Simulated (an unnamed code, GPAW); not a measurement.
# Geometry or basis: what sets the conductance of H2 in line between two Na chains, part 2 of 4

Wanted: T(E) of H2 in line between two Na chains at a relaxed geometry in two programs, beside the unrelaxed structure.

GPAW 26.7.0 and the unnamed code; unnamed-code plane waves; relaxation of the junction with the lead ends held (the session's first sound run).

So far. Step 2 (Relaxation): The relaxation lowered the energy of the cell by 1.19 eV.

## Step 3: Plane waves, PBE

Plane waves give the reference curve, free of the bias of atom-centred orbitals.

This step: unnamed-code plane waves; Landauer transmission by layers, zero bias (unnamed code).

Contents of input.yaml:

```yaml
crystal:
  lattice:
    - [9.0, 0.0, 0.0]
    - [0.0, 9.0, 0.0]
    - [0.0, 0.0, 47.3414]
  atoms:
    - { symbol: Na, position: [0.5, 0.5, 0.0348532152] }
    - { symbol: Na, position: [0.5, 0.5, 0.1045596455] }
    - { symbol: Na, position: [0.5, 0.5, 0.1742660758] }
    - { symbol: Na, position: [0.5, 0.5, 0.2439725061] }
    - { symbol: Na, position: [0.5, 0.5, 0.3136789364] }
    - { symbol: Na, position: [0.2772251263, 0.4897509887, 0.3799437722] }
    - { symbol: Na, position: [0.6411880618, 0.4910307903, 0.3917568282] }
    - { symbol: H, position: [0.4840731012, 0.4606788921, 0.4866762146] }
    - { symbol: H, position: [0.4957035955, 0.4572009767, 0.5023877263] }
    - { symbol: Na, position: [0.3714316157, 0.4836444266, 0.6078149386] }
    - { symbol: Na, position: [0.7327072128, 0.477913471, 0.6219233158] }
    - { symbol: Na, position: [0.5, 0.5, 0.6863210636] }
    - { symbol: Na, position: [0.5, 0.5, 0.7560274939] }
    - { symbol: Na, position: [0.5, 0.5, 0.8257339242] }
    - { symbol: Na, position: [0.5, 0.5, 0.8954403545] }
    - { symbol: Na, position: [0.5, 0.5, 0.9651467848] }
kpoints:
  mp_grid: { grid: [1, 1, 2] }
hamiltonian:
  xc: pbe
scf:
  occupations: { method: fermi_dirac, width: 0.1 }
output:
  transmission:
    leads: [[0, 1]]
    e_range: [-2, 2]
    de: 0.025
    kmesh: [1, 1]
    reduced_basis: true
  write_potential: true
  write_density: true
  volumetric_format: npy
```

The run is started by

```
$ dft run input.yaml --threads 4 --pin off --max-ram 8192MiB --backend cpu --events-out ev --progress --plain --runs-dir out
```

Numbers of over 12 decimals in the logs are rounded to 6 here.

Output:

```text
[...]
Crystal: 16 atoms, lattice volume = 3834.653 Å³
Basis set: ecut = 420 eV, 74787 PW (Γ)
Bands: 80, of which v1, the nominal top of the filled ones, is band 64 counted from 1 (63 counted from 0)
Symmetry: 1 space group operations
[...]
k-points: 2
[...]
SCF iter   1: F=—  HF=-20833.994725 eV  |F-HF|=—  |Δ(HF+E_count)|=         —  Δρ=1.33e-3  dr2=1.57e0  ethr=1.77e-3  ⟨swp⟩=20.5  Hψ=954  notcnv=0
[...]
SCF iter   9: F=-20833.831660 eV  HF=-20833.831660 eV  |F-HF|=8.73e-9  |Δ(HF+E_count)|=   1.04e-7  Δρ=4.57e-7  dr2=2.01e-8  ethr=7.81e-11  ⟨swp⟩=12.5  Hψ=513  notcnv=0
SCF 1 converged in 9 iterations: F = -20833.831660 eV  dr2 = 2.01e-8
[...]
transmission: 60 of 360 steps passed
transmission: 120 of 360 steps passed
[...]
transmission: 360 of 360 steps passed
WARN: The output density's exchange-correlation potential varies sharply where the density is thin. Do not read a vacuum level from v_tot or v_xc, or from such a field of the output density. On a cell that repeats whose density bears no net charge and no dipole along the vacuum's axis use v_es (v_loc + v_h of the components); under efield.dipole_correction with no amplitude use v_es + v_field, which holds any externa [...]
SCF converged after 9 iterations
Free energy (F): -20833.831660 eV
[...]
Internal energy: -20833.582618 eV  (E = F + TS)
E sigma→0 (E₀):  -20833.707139 eV
Entropy (-TS):   -0.249042 eV (-15.565 meV/atom)
Fermi energy:    -2.056213 eV
[...]
--- Band table (eV) ---
  k-point 0: bands = [... 60 lower, -2.8154, -2.6553, -2.4433, -2.1931, -1.9226, -1.6194, -1.4801, -1.4488, ... 12 higher]
  k-point 1: bands = [... 60 lower, -2.8151, -2.6559, -2.4423, -2.1947, -1.9208, -1.6213, -1.4743, -1.4526, ... 12 higher]
--- Transmission ---
  basis      : 717 plane waves across, 60 finite elements along
  points     : 1, standing for a mesh of 1 x 1
  unconverged: the k-mesh may be too coarse, since an axis without vacuum has one point: set a kmesh with more there, and mesh_tolerance
  filling    : by the input's occupations and mesh, since the crystals that have channels conduct as metals do. If one of these is a semiconductor, that mesh has misplaced its level
  energies   : 161 from -2.000000 to 2.000000 eV about the Fermi level, 0.025000 eV apart; the leads are filled to 0.000000 eV, and channels, transmission and decay are at 0.000000 eV
  crystal 0  : Na1, at the sites [0, 1], period 3.3000 Å, over 33.00 Å; its Hamiltonian steps by up to 6.0 meV
    offset         : up to 0.0000 Å between an atom of the period and one for which it stands
    filled         : 11.4 meV over the level at which it is neutral
    channels       : 1.000000e0 a spin
    conductance    : 9.5655e13 S/m² at 300 K; may be off by some 0.0 % by where its bands' edges are placed, 0.0 % from the distance to neutral
  junction   : crystal 0 to crystal 0, 3.30 to 47.34 Å
    transmission   : 1.055376e-4 a spin
    error estimate : 1.810965e-8 a spin from the reduction of the transverse basis, at the most 9.222482e-5 at 1.800000 eV
    conductance    : 9.9724e9 S/m² at 300 K (9.9731e9 on every other energy)
    error estimate : 0.0 % from the energy spacing and 0.0 % from band edges of the leads and from resonances (wavevectors taken as independent; lower de), 0.0 % from the reduction of the transverse basis, 0.6 % from the steps of its leads' Hamiltonians or their offsets (lay more layers), 0.6 % from the distance to neutral
    resistance     : 1.0027e2 Ω µm² beyond half of each lead's own
```

Run time: 89 s. Hardware: 4 threads of Arm Neoverse V1, shared host; peak memory 3.3 GiB.

In the SCF lines HF is the Harris–Foulkes energy and dr2 the Hartree energy of the density residual, in eV; the loop may stop once dr2 is under the threshold and the program's other checks hold. Hψ counts applications of the Hamiltonian.

This step gave:

* free energy: -20833.8317 eV
* lead level: 0 eV from the Fermi level
* transmission at the Fermi level (one spin): 1.06e-4
* open channels of the lead at the Fermi level (one spin): 1
* step of the potential along the lead: 6 meV
* offset of the lead: 0 Å
* filling of the lead less its bulk value, in size: 11.4 meV
* conductance: 1.04e-4 G₀

One spin. The transmission, zone mean by energy, zero at the Fermi level:

```
energy (eV)  transmission, zone mean
     -2.000                        0
     -1.900                        0
     -1.800                        0
     -1.700                        0
     -1.600                        0
     -1.500                        0
     -1.400                        0
     -1.300                        0
     -1.200                        0
     -1.100                        0
     -1.000                        0
     -0.900                        0
     -0.800                   8.6e-6
     -0.700                   1.6e-5
     -0.600                   2.3e-5
     -0.500                   3.2e-5
     -0.400                   4.3e-5
     -0.300                   5.8e-5
     -0.200                   7.7e-5
     -0.100                   9.5e-5
      0.000                   1.1e-4
      0.100                   1.0e-4
      0.200                   9.4e-5
      0.300                   8.3e-5
      0.400                   8.3e-5
      0.500                   3.2e-4
      0.600                   0.0547
      0.700                   9.1e-4
      0.800                  0.00328
      0.900                   0.0108
      1.000                   0.0343
      1.100                    0.138
      1.200                   0.0190
      1.300                  0.00144
      1.400                   3.0e-4
      1.500                  0.00351
      1.600                  0.00934
      1.700                   0.0182
      1.800                   0.0790
      1.900                   0.0654
      2.000                   0.0904
```

One spin. The open channels, zone mean by energy, zero at the Fermi level:

energy (eV), open channels, zone mean and a bar:
```
   -0.900       0.00 
   -0.800       1.00 ##########
   -0.700       1.00 ##########
   -0.600       1.00 ##########
   -0.500       1.00 ##########
   -0.400       1.00 ##########
   -0.300       1.00 ##########
   -0.200       1.00 ##########
   -0.100       1.00 ##########
    0.000       1.00 ##########
    0.100       1.00 ##########
    0.200       1.00 ##########
    0.300       1.00 ##########
    0.400       1.00 ##########
    0.500       1.00 ##########
    0.600       1.00 ##########
    0.700       1.00 ##########
    0.800       1.00 ##########
    0.900       1.00 ##########
    1.000       1.00 ##########
    1.100       1.00 ##########
    1.200       1.00 ##########
    1.300       1.00 ##########
    1.400       1.00 ##########
    1.500       1.00 ##########
    1.600       1.00 ##########
    1.700       1.00 ##########
    1.800       3.00 ##############################
    1.900       3.00 ##############################
    2.000       3.00 ##############################
```

Crystal 0, spin -, k parallel (0, 0); distinct values, listed up to 1.5 1/Å. Im kz of the slowest decaying states against energy, zero at the Fermi level:

```
energy (eV)  decay 1 (Å⁻¹)  decay 2 (Å⁻¹)  decay 3 (Å⁻¹)  decay 4 (Å⁻¹)
     -2.000          0.529           1.02           1.08           1.16
     -1.800          0.480          0.989           1.06           1.14
     -1.600          0.424          0.961           1.03           1.11
     -1.400          0.360          0.932           1.01           1.09
     -1.200          0.281          0.902          0.983           1.07
     -1.000          0.168          0.871          0.957           1.04
     -0.800          0.839          0.930           1.02           1.16
     -0.600          0.806          0.903          0.989           1.14
     -0.400          0.771          0.874          0.963           1.11
     -0.200          0.735          0.845          0.935           1.09
      0.000          0.697          0.814          0.906           1.07
      0.200          0.657          0.782          0.877           1.04
      0.400          0.614          0.748          0.846           1.02
      0.600          0.568          0.713          0.815          0.989
      0.800          0.517          0.676          0.782          0.962
      1.000          0.462          0.637          0.748          0.935
      1.200          0.398          0.595          0.712          0.906
      1.400          0.323          0.550          0.674          0.877
      1.600          0.223          0.501          0.634          0.846
      1.800          0.446          0.591          0.815          0.890
      2.000          0.383          0.544          0.782          0.859
```

Crystal 0, spin -, k parallel (0, 0). Re kz of states that move upwards against energy, zero at the Fermi level:

```
energy (eV)  channel 1 (Å⁻¹)  channel 2 (Å⁻¹)  channel 3 (Å⁻¹)
     -1.000                -                -                -
     -0.800            0.151                -                -
     -0.600            0.272                -                -
     -0.400            0.354                -                -
     -0.200            0.421                -                -
      0.000            0.479                -                -
      0.200            0.531                -                -
      0.400            0.579                -                -
      0.600            0.623                -                -
      0.800            0.665                -                -
      1.000            0.705                -                -
      1.200            0.743                -                -
      1.400            0.780                -                -
      1.600            0.816                -                -
      1.800           0.0691           0.0691            0.853
      2.000            0.243            0.243            0.893
```

The electrostatic potential energy of an electron (with the applied field's), less the Fermi level, planar mean oscillates, so the rows of the table below give means over windows of 3.25 Å about each position, cut where the curve ends. Its maxima inside the range that stand out by 2 % of the span (Å: eV): 3.3: 2.89, 6.7: 2.92, 9.9: 2.85, 13.2: 2.82, 16.1: 2.18, 21.9: 2.38, 23.4: 2.26, 25.0: 2.39, 31.2: 2.16, 34.2: 2.82, 37.4: 2.85, 40.7: 2.92, 44.1: 2.89. Its minima: 1.6: 1.57, 4.9: 1.59, 8.3: 1.56, 11.5: 1.52, 14.9: 1.23, 18.3: -0.163, 23.1: 2.12, 23.8: 2.12, 29.1: 0.0217, 32.4: 1.21, 35.8: 1.52, 39.1: 1.56, 42.5: 1.59, 45.7: 1.57.

Electrostatic potential energy of an electron (with the applied field's), less the Fermi level, planar mean against z; means over each step:

```
z (Å)  electrostatic potential energy of an electron (with the applied field's), less the Fermi level, planar mean (eV)
 1.62                                                                                                              2.44
 4.88                                                                                                              2.44
 8.12                                                                                                              2.43
11.38                                                                                                              2.39
14.62                                                                                                              2.11
17.88                                                                                                              1.08
21.12                                                                                                              2.25
24.38                                                                                                              2.29
27.62                                                                                                              1.54
30.88                                                                                                              1.56
34.12                                                                                                              2.33
37.38                                                                                                              2.41
40.62                                                                                                              2.47
43.88                                                                                                              2.46
47.12                                                                                                              2.33
```

Table of valence density, planar mean by z:

```
z (Å)  valence density, planar mean (e/Å³)
    0                              0.00439
    1                               0.0135
    2                               0.0689
    3                              0.00432
    4                              0.00527
    5                                0.137
    6                              0.00492
    7                              0.00455
    8                               0.0978
    9                              0.00871
   10                              0.00419
   11                               0.0247
   12                               0.0422
   13                              0.00488
   14                              0.00701
   15                                0.122
   16                              0.00477
   17                              0.00704
   18                                0.163
   19                               0.0463
   20                              0.00329
   21                               9.6e-4
   22                               9.3e-4
   23                               0.0145
   24                               0.0101
   25                               5.1e-4
   26                               5.8e-4
   27                              0.00216
   28                              0.00970
   29                                0.149
   30                               0.0264
   31                              0.00503
   32                               0.0345
   33                               0.0299
   34                              0.00492
   35                              0.00799
   36                                0.109
   37                              0.00431
   38                              0.00457
   39                                0.132
   40                              0.00590
   41                              0.00446
   42                               0.0568
   43                               0.0176
   44                              0.00428
   45                               0.0111
   46                               0.0803
   47                              0.00444
```

T at the Fermi level is 1.1e-4 of 1 open channels a spin.

(Continued in part 3 of 4.)

[Logs are printed without paths, hosts, clocks, repeated set-up lines and the standing remarks that a program may print on its own settings, such as how far it seeks lower states.]

[Hosts, paths, dates, database ids (printed as entryN), source tags and the programs' standing remarks are cut or masked in the printed files.]
